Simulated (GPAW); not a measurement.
# A Ti chain with an Al atom on top of one atom: relaxation, then transmission at several levels, part 2 of 3

Aim: the conductance of a Ti chain with an Al atom on top of one atom after relaxation, and whether geometry, basis or functional moves it most.

GPAW 26.7.0; GPAW LCAO, PAW setups; relaxation of the junction within the symmetry of its start, lead ends held (the session's first sound run).

So far, transmission at the Fermi level (one spin): step 3 (GPAW, dzp) 1.25; step 4 (basis szp(dzp)) 1.39.

## 5. Minimal basis

Level of this step: GPAW LCAO, PAW setups; Landauer transmission from Green's functions with principal layers (ASE), zero bias (GPAW).

One function for each valence shell of the setup, as for a first survey of a large system.

run.py

```python
import json
import numpy as np
from ase import Atoms
from ase.transport.calculators import TransportCalculator
from gpaw import GPAW, FermiDirac
from gpaw.lcao.tools import get_lcao_hamiltonian
from scipy.linalg import eigh

# The junction with lead layers at both ends, along the third cell vector
device = Atoms(
    ['Ti', 'Ti', 'Ti', 'Ti', 'Ti', 'Ti', 'Ti', 'Ti', 'Ti', 'Al', 'Ti', 'Ti', 'Ti', 'Ti', 'Ti', 'Ti', 'Ti', 'Ti'],
    positions=[
        [4.50000, 4.50000, 1.15000],
        [4.50000, 4.50000, 3.45000],
        [4.50000, 4.50000, 5.75000],
        [4.50000, 4.50000, 8.05000],
        [4.50000, 4.50000, 10.35000],
        [4.50000, 4.50000, 12.65000],
        [4.50000, 4.50000, 14.95000],
        [5.56598, 4.50000, 17.39616],
        [4.50797, 4.50000, 19.55000],
        [7.10962, 4.50000, 19.55000],
        [5.56598, 4.50000, 21.70384],
        [4.50000, 4.50000, 24.15000],
        [4.50000, 4.50000, 26.45000],
        [4.50000, 4.50000, 28.75000],
        [4.50000, 4.50000, 31.05000],
        [4.50000, 4.50000, 33.35000],
        [4.50000, 4.50000, 35.65000],
        [4.50000, 4.50000, 37.95000]],
    cell=[[9.0, 0.0, 0.0], [0.0, 9.0, 0.0], [0.0, 0.0, 39.1]],
    pbc=True)

# One principal layer of the lead: the first 5 atoms of the device
lead = Atoms(
    ['Ti', 'Ti', 'Ti', 'Ti', 'Ti'],
    positions=[
        [4.50000, 4.50000, 1.15000],
        [4.50000, 4.50000, 3.45000],
        [4.50000, 4.50000, 5.75000],
        [4.50000, 4.50000, 8.05000],
        [4.50000, 4.50000, 10.35000]],
    cell=[[9.0, 0.0, 0.0], [0.0, 9.0, 0.0], [0.0, 0.0, 11.5]],
    pbc=True)

settings = dict(mode='lcao', basis='sz(dzp)', xc='PBE', h=0.2,
                occupations=FermiDirac(0.1), maxiter=250,
                mixer=dict(beta=0.1, nmaxold=8, weight=100.0),
                convergence=dict(density=0.0001))
energies = np.arange(-2, 2 + 1e-9, 0.025)
eta = 0.0001
n1, n2 = 1, 1
# k and -k transmit alike, so half of the mesh across the current serves
mesh = [(i, j) for i in range(n1) for j in range(n2) if (i, j) <= (-i % n1, -j % n2)]
weights = np.array([1 if (i, j) == (-i % n1, -j % n2) else 2 for i, j in mesh]) / (n1 * n2)


def ground_state(atoms, size, txt):
    atoms.calc = GPAW(kpts={'size': size, 'gamma': True}, symmetry={'tolerance': 1e-3}, txt=txt, **settings)
    atoms.get_potential_energy()
    return atoms.calc.get_fermi_level()


def blocks(atoms, fermi, points, nz, cells):
    """H - E_F S and S between cell 0 and the cells above it, at each point across the current."""
    kz = np.arange(nz) / nz
    calc = atoms.calc.fixed_density(kpts=[(*k, z) for k in points for z in kz], symmetry='off', txt=None)
    H, S = get_lcao_hamiltonian(calc)
    H = (H - fermi * S).reshape(len(H), len(points), nz, *S.shape[1:])
    S = S.reshape(H.shape[1:])
    phases = [np.exp(-2j * np.pi * kz * R) / nz for R in cells]
    return [(np.einsum('skzij,z->ksij', H, p), np.einsum('kzij,z->kij', S, p)) for p in phases]


def pair(a, b):
    return np.block([[a, b], [b.T.conj(), a]])


def count_channels(h, s, cells, nk=240):
    """Half the number of times that the lead's bands cross each energy, unfolded to its shortest repeat."""
    b = len(h) // cells
    bands = []
    for k in (np.arange(nk + 1) + 0.5) / nk:
        hk, sk = h[:b, :b].copy(), s[:b, :b].copy()
        for R in range(1, cells):
            phase, block = np.exp(2j * np.pi * k * R), slice(R * b, (R + 1) * b)
            hk += h[:b, block] * phase + (h[:b, block] * phase).T.conj()
            sk += s[:b, block] * phase + (s[:b, block] * phase).T.conj()
        w, u = eigh(sk)
        x = u[:, w > 1e-5] / w[w > 1e-5]**0.5  # drop near-dependent combinations
        bands.append(np.r_[eigh(x.T.conj() @ hk @ x, eigvals_only=True), [1e9] * (w <= 1e-5).sum()])
    below = np.array(bands)[:, :, None] < energies
    return (below[1:] != below[:-1]).sum((0, 1)) / 2


fermi_lead = ground_state(lead, (1, 1, 10), 'lead.txt')
fermi_device = ground_state(device, (1, 1, 2), 'device.txt')
T, channels, eigen, tail, misfit, shifts = [], [], [], 0.0, 0.0, []
for first in range(0, len(mesh), 342):
    points = [(i / n1, j / n2) for i, j in mesh[first:first + 342]]
    (H0k, S0k), (H1k, S1k), (H2k, _) = blocks(lead, fermi_lead, points, 5, range(3))
    [(Hk, Sk)] = blocks(device, fermi_device, points, 2, [0])
    tail = max(tail, abs(H2k).max())
    for H0, S0, H1, S1, H, S in zip(H0k, S0k, H1k, S1k, Hk, Sk):
        n = len(S0)
        # Shift the lead onto the potential of the device's first layer
        shift = ((H[:, 0, 0] - H0[:, 0, 0]) / S0[0, 0]).real.mean()
        shifts.append(shift)
        misfit = max(misfit, abs(H[:, :n, :n] - H0 - shift * S0).max())
        Tk, Ck, Ek = [], [], []
        for s in range(len(H)):
            t = s % len(H0)  # a lead without moments serves both spins
            h1, s1 = pair(H0[t] + shift * S0, H1[t] + shift * S1), pair(S0, S1)
            leads = dict(h1=h1, s1=s1, energies=energies, eta=eta, eta1=eta, eta2=eta)
            calc = TransportCalculator(h=H[s], s=S, eigenchannels=3, **leads)
            Tk.append(calc.get_transmission())
            Ek.append(np.sort(calc.eigenchannels_ne, axis=0)[::-1])
            Ck.append(count_channels(h1, s1, 10))
        T.append(Tk)
        channels.append(Ck)
        eigen.append(Ek)
T, channels = np.array(T), np.array(channels)
mean, open_channels = np.einsum('kse,k->se', T, weights), np.einsum('kse,k->se', channels, weights)

print(f'basis functions: device {len(S)}, principal layer {n}')
print(f'Fermi level: lead {fermi_lead:.4f} eV, device {fermi_device:.4f} eV; lead shifted by {np.mean(shifts):.4f} eV')
print(f'largest coupling past the next layer {tail:.2e} eV, largest misfit of the first layer {misfit:.3f} eV')
print('  E-E_F (eV)   ' + 'T (one spin)  channels')
for e, t, c in zip(energies, mean.T, open_channels.T):
    print(f'{e:10.3f}  ', *[f'{x:11.4e}' for x in t], *[f'{x:9.4f}' for x in c])

kT = 8.617333e-5 * 300
fine = np.linspace(energies[0], energies[-1], 4001)
both = np.exp(np.interp(fine, energies, np.log(np.maximum(mean.sum(0) * 2 / len(mean), 1e-30))))
fermi = lambda mu: 1 / (1 + np.exp(np.clip((fine - mu) / kT, -200, 200)))
slope = fermi(0) * (1 - fermi(0)) / kT
G = np.trapezoid(both * slope, fine) / 2
seebeck = -np.trapezoid(both * slope * fine, fine) / (2 * G * 300) * 1e6
print(f'conductance at 300 K: {G:.5g} G0 a cell; thermopower {seebeck:.4g} uV/K')
bias = [0.1, 0.2, 0.5, 1.0, 1.5, 2.0]
current = [38.74 * np.trapezoid(both * (fermi(V / 2) - fermi(-V / 2)), fine) for V in bias]
for V, I in zip(bias, current):
    print(f'current from the zero-bias T(E) at {V} V: {I:.5g} uA')
zero = abs(energies).argmin()
json.dump(dict(energies=energies.tolist(), T=mean.tolist(), channels=open_channels.tolist(), G=G, seebeck=seebeck,
               bias=bias, current=current, tail=tail, misfit=misfit, shift=np.mean(shifts), n_device=len(S), n_lead=n,
               fermi=[fermi_lead, fermi_device], energy=device.get_potential_energy(),
               moments=device.get_magnetic_moments().tolist(), mesh=mesh, weights=weights.tolist(),
               T_k=T[:, :, zero].tolist(), eigen=np.array(eigen[0]).tolist()), open('result.json', 'w'))
```

Launch:

```
$ OMP_NUM_THREADS=1 OPENBLAS_NUM_THREADS=1 python run.py
```

Log:

```text
basis functions: device 225, principal layer 65
Fermi level: lead -1.7020 eV, device -1.7856 eV; lead shifted by -0.0041 eV
largest coupling past the next layer 2.15e-07 eV, largest misfit of the first layer 0.028 eV
  E-E_F (eV)   T (one spin)  channels
    -2.000    3.4151e-01    1.0000
    -1.975    3.3152e-01    1.0000
    -1.950    3.1967e-01    1.0000
[...]
1.975    9.7274e-01    2.0000
     2.000    5.2888e-01    2.0000
conductance at 300 K: 1.4667 G0 a cell; thermopower -2.165 uV/K
current from the zero-bias T(E) at 0.1 V: 11.248 uA
current from the zero-bias T(E) at 0.2 V: 21.999 uA
current from the zero-bias T(E) at 0.5 V: 54.868 uA
current from the zero-bias T(E) at 1.0 V: 127.95 uA
current from the zero-bias T(E) at 1.5 V: 202.39 uA
current from the zero-bias T(E) at 2.0 V: 252.98 uA
```

It took 98 s on 1 thread of Arm Neoverse V2, shared host; peak memory 1.4 GiB.

Numbers from this step:

```
conductance                                             : 1.467 G₀
largest coupling past the next principal layer          : 2.15e-7 eV
largest misfit of the first principal layer             : 0.02777 eV
shift that aligns the lead                              : -0.004149 eV
basis functions of the junction                         : 225
basis functions of a principal layer                    : 65
transmission at the Fermi level (one spin)              : 1.513
open channels of the lead at the Fermi level (one spin) : 4
```

One spin. Table of transmission, zone mean by energy, zero at the Fermi level:

energy (eV), transmission, zone mean and a bar:
```
   -2.000       0.34 ####
   -1.800       0.22 ###
   -1.600       0.05 #
   -1.400       0.01 
   -1.200       0.22 ###
   -1.000       0.49 ######
   -0.800       1.02 ############
   -0.725       1.96 ########################
   -0.600       1.56 ###################
   -0.400       2.05 #########################
   -0.350       2.46 ##############################
   -0.200       1.18 ##############
    0.000       1.51 ##################
    0.025       1.54 ###################
    0.200       1.71 #####################
    0.400       2.05 #########################
    0.500       2.22 ###########################
    0.600       2.32 ############################
    0.800       1.99 ########################
    1.000       1.34 ################
    1.200       0.43 #####
    1.400       0.30 ####
    1.600       0.39 #####
    1.800       0.54 #######
    2.000       0.53 ######
```

The conductance, 1.47 G₀, lies 19 % above that of the dzp run.

## 6. LDA in the dzp basis: xc = "LDA"

Back in the dzp basis, the functional changes from PBE to LDA, to set the spread between functionals beside that between bases.

Changes to run.py since step 5:

```diff
@@ -45,3 +45,3 @@
 
-settings = dict(mode='lcao', basis='sz(dzp)', xc='PBE', h=0.2,
+settings = dict(mode='lcao', basis='dzp', xc='LDA', h=0.2,
                 occupations=FermiDirac(0.1), maxiter=250,
```

Log:

```text
basis functions: device 506, principal layer 145
Fermi level: lead -2.2254 eV, device -2.2304 eV; lead shifted by 0.0019 eV
largest coupling past the next layer 2.50e-07 eV, largest misfit of the first layer 0.057 eV
  E-E_F (eV)   T (one spin)  [channel counts left out]
    -2.000    3.6194e-01
    -1.975    3.6920e-01
    -1.950    3.7452e-01
[...]
1.975    7.6450e-01
     2.000    8.6821e-01
conductance at 300 K: 1.1572 G0 a cell; thermopower -2.04 uV/K
current from the zero-bias T(E) at 0.1 V: 9.3177 uA
current from the zero-bias T(E) at 0.2 V: 19.926 uA
current from the zero-bias T(E) at 0.5 V: 56.035 uA
current from the zero-bias T(E) at 1.0 V: 136.42 uA
current from the zero-bias T(E) at 1.5 V: 226.4 uA
current from the zero-bias T(E) at 2.0 V: 285.95 uA
```

It took 4.2 min on 1 thread; peak memory 1.5 GiB.

This step gave:

- conductance: 1.157 G₀
- largest coupling past the next principal layer: 2.50e-7 eV
- largest misfit of the first principal layer: 0.05680 eV
- shift that aligns the lead: 0.001900 eV
- basis functions of the junction: 506
- basis functions of a principal layer: 145
- transmission at the Fermi level (one spin): 0.9151

One spin. The transmission, zone mean by energy, zero at the Fermi level:

energy (eV), transmission, zone mean and a bar:
```
   -2.000       0.36 ###
   -1.900       0.38 ####
   -1.800       0.36 ###
   -1.700       0.30 ###
   -1.600       0.21 ##
   -1.500       0.11 #
   -1.400       0.02 
   -1.300       0.02 
   -1.200       0.11 #
   -1.100       0.28 ###
   -1.000       0.56 #####
   -0.900       0.73 #######
   -0.800       0.91 #########
   -0.700       1.30 #############
   -0.625       2.24 ######################
   -0.600       2.19 ######################
   -0.500       2.05 ####################
   -0.400       1.87 ##################
   -0.325       2.01 ####################
   -0.300       1.55 ###############
   -0.200       1.18 ############
   -0.100       1.33 #############
    0.000       0.92 #########
    0.100       1.64 ################
    0.200       1.97 ###################
    0.300       2.17 #####################
    0.400       2.40 ########################
    0.500       2.87 ############################
    0.550       3.04 ##############################
    0.600       2.93 #############################
    0.700       2.78 ###########################
    0.800       2.71 ###########################
    0.900       2.26 ######################
    1.000       1.28 ############
    1.100       0.71 #######
    1.200       0.53 #####
    1.300       0.49 #####
    1.400       1.35 #############
    1.500       0.48 #####
    1.600       1.04 ##########
    1.700       0.46 ####
    1.800       0.23 ##
    1.900       1.16 ###########
    2.000       0.87 ########
```

The conductance, 1.16 G₀, lies 5.9 % below that of the dzp run.

## 7. Without the relaxation: geometry = "as built"

The dzp basis with PBE on the structure as first built shows what the relaxation was worth.

Changes to run.py since step 6:

```diff
@@ -19,6 +19,6 @@
         [4.50000, 4.50000, 14.95000],
-        [5.56598, 4.50000, 17.39616],
-        [4.50797, 4.50000, 19.55000],
-        [7.10962, 4.50000, 19.55000],
-        [5.56598, 4.50000, 21.70384],
+        [4.50000, 4.50000, 17.25000],
+        [4.50000, 4.50000, 19.55000],
+        [6.74370, 4.50000, 19.55000],
+        [4.50000, 4.50000, 21.85000],
         [4.50000, 4.50000, 24.15000],
@@ -45,3 +45,3 @@
 
-settings = dict(mode='lcao', basis='dzp', xc='LDA', h=0.2,
+settings = dict(mode='lcao', basis='dzp', xc='PBE', h=0.2,
                 occupations=FermiDirac(0.1), maxiter=250,
```

Log:

```text
basis functions: device 506, principal layer 145
Fermi level: lead -2.0138 eV, device -2.0439 eV; lead shifted by 0.0005 eV
largest coupling past the next layer 1.94e-07 eV, largest misfit of the first layer 0.014 eV
  E-E_F (eV)   T (one spin)  [channel counts left out]
    -2.000    1.9545e-01
    -1.975    2.0192e-01
    -1.950    2.0796e-01
[...]
1.975    1.9131e+00
     2.000    1.9159e+00
conductance at 300 K: 3.3703 G0 a cell; thermopower -2.1 uV/K
current from the zero-bias T(E) at 0.1 V: 26.171 uA
current from the zero-bias T(E) at 0.2 V: 52.7 uA
current from the zero-bias T(E) at 0.5 V: 133.78 uA
current from the zero-bias T(E) at 1.0 V: 261.09 uA
current from the zero-bias T(E) at 1.5 V: 381.56 uA
current from the zero-bias T(E) at 2.0 V: 482.77 uA
```

It took 4.7 min on 1 thread; peak memory 1.5 GiB.

Numbers from this step:

- conductance: 3.370 G₀
- largest coupling past the next principal layer: 1.94e-7 eV
- largest misfit of the first principal layer: 0.01443 eV
- shift that aligns the lead: 4.58e-4 eV
- transmission at the Fermi level (one spin): 3.360

The conductance, 3.37 G₀, lies 174 % above that of the dzp run.

## 8. Cost and result by level

Times are for 1 thread of Arm Neoverse V2, shared host. The series side by side:

```tsv
no.	run	conductance (G₀)	time	memory (GiB)
1	dzp	1.230	4.3 min	1.5
2	szp	1.316	2.3 min	1.4
3	sz	1.467	98 s	1.4
4	dzp LDA	1.157	4.2 min	1.5
5	asbuilt	3.370	4.7 min	1.5
```

## 9. The levels side by side

The curves are compared point by point over the common energies.

This step: comparison of transmission and cost over codes, levels and geometry (GPAW 26.7.0).

Ladder, by row:

```tsv
step	code	T at the Fermi level (sum over the listed spins)	conductance (G0)	r.m.s. T(E) from the first	wall time (s)	peak memory (GiB)	threads
dzp	GPAW	1.245	1.23	0	260.1	1.5	1
szp	GPAW	1.393	1.316	0.2455	135.4	1.43	1
sz	GPAW	1.513	1.467	0.3443	98.42	1.35	1
dzp-LDA	GPAW	0.9151	1.157	0.156	250	1.5	1
asbuilt	GPAW	3.36	3.37	1.516	279.1	1.51	1
```

The transmission, zone mean, sum over the listed spins by energy, zero at the Fermi level:

```tsv
energy (eV)	dzp	szp	sz	dzp-LDA	asbuilt
-2.000	0.359	0.343	0.342	0.362	0.195
-1.900	0.370	0.315	0.291	0.379	0.218
-1.800	0.344	0.252	0.216	0.360	0.229
-1.700	0.283	0.168	0.130	0.302	0.212
-1.600	0.193	0.0830	0.0517	0.210	0.119
-1.500	0.0960	0.0202	0.00555	0.106	0.169
-1.400	0.0234	2.4e-4	0.00727	0.0248	0.950
-1.300	0.0246	0.0646	0.0818	0.0155	1.37
-1.200	0.104	0.207	0.223	0.107	1.84
-1.100	0.248	0.429	0.361	0.282	2.08
-1.000	0.576	0.579	0.494	0.562	2.46
-0.900	0.698	0.742	0.748	0.732	2.38
-0.800	0.923	0.953	1.02	0.906	2.45
-0.700	1.83	2.03	1.73	1.30	2.52
-0.675	2.10	2.05	1.53	1.57	2.54
-0.625	1.90	1.73	1.49	2.24	2.58
-0.600	1.84	1.72	1.56	2.19	2.60
-0.500	2.01	1.94	1.96	2.05	2.68
-0.400	1.92	1.78	2.05	1.87	2.69
-0.375	2.16	1.66	2.02	1.78	2.63
-0.350	1.63	1.64	2.46	1.76	2.49
-0.300	1.12	1.31	1.20	1.55	2.12
-0.200	1.15	1.17	1.18	1.18	3.18
-0.100	1.29	1.33	1.32	1.33	3.32
-0.025	1.40	1.44	1.46	1.20	3.36
0.000	1.25	1.39	1.51	0.915	3.36
0.100	1.60	1.36	1.19	1.64	3.62
0.200	1.96	1.84	1.71	1.97	3.94
0.300	2.19	2.06	1.88	2.17	4.04
0.400	2.41	2.27	2.05	2.40	3.99
0.500	2.90	2.65	2.22	2.87	3.87
0.525	3.01	2.75	2.01	3.00	3.84
0.550	3.02	2.72	2.28	3.04	3.80
0.600	2.89	2.57	2.32	2.93	3.71
0.650	2.82	2.53	2.23	2.84	3.61
0.700	2.77	2.23	2.11	2.78	3.49
0.800	2.68	2.22	1.99	2.71	3.24
0.900	2.51	2.09	1.64	2.26	2.51
1.000	1.25	1.08	1.34	1.28	2.71
1.100	0.698	0.616	0.617	0.705	3.27
1.200	0.526	0.491	0.428	0.529	3.53
1.300	0.500	0.735	0.415	0.487	3.45
1.400	1.27	0.327	0.305	1.35	3.09
1.500	0.412	0.536	0.342	0.483	2.18
1.600	0.795	0.746	0.386	1.04	0.984
1.700	0.926	1.04	0.890	0.459	1.77
1.800	0.313	0.401	0.544	0.232	1.87
1.900	0.423	0.736	0.463	1.16	1.90
2.000	0.808	0.343	0.529	0.868	1.92
```

(Part 2 of 3 ends here.)

[Logs are printed without paths, hosts, clocks, repeated set-up lines and the standing remarks that a program may print on its own settings, such as how far it seeks lower states.]

[Hosts, paths, dates, database ids (printed as entryN), source tags and the programs' standing remarks are cut or masked in the printed files.]
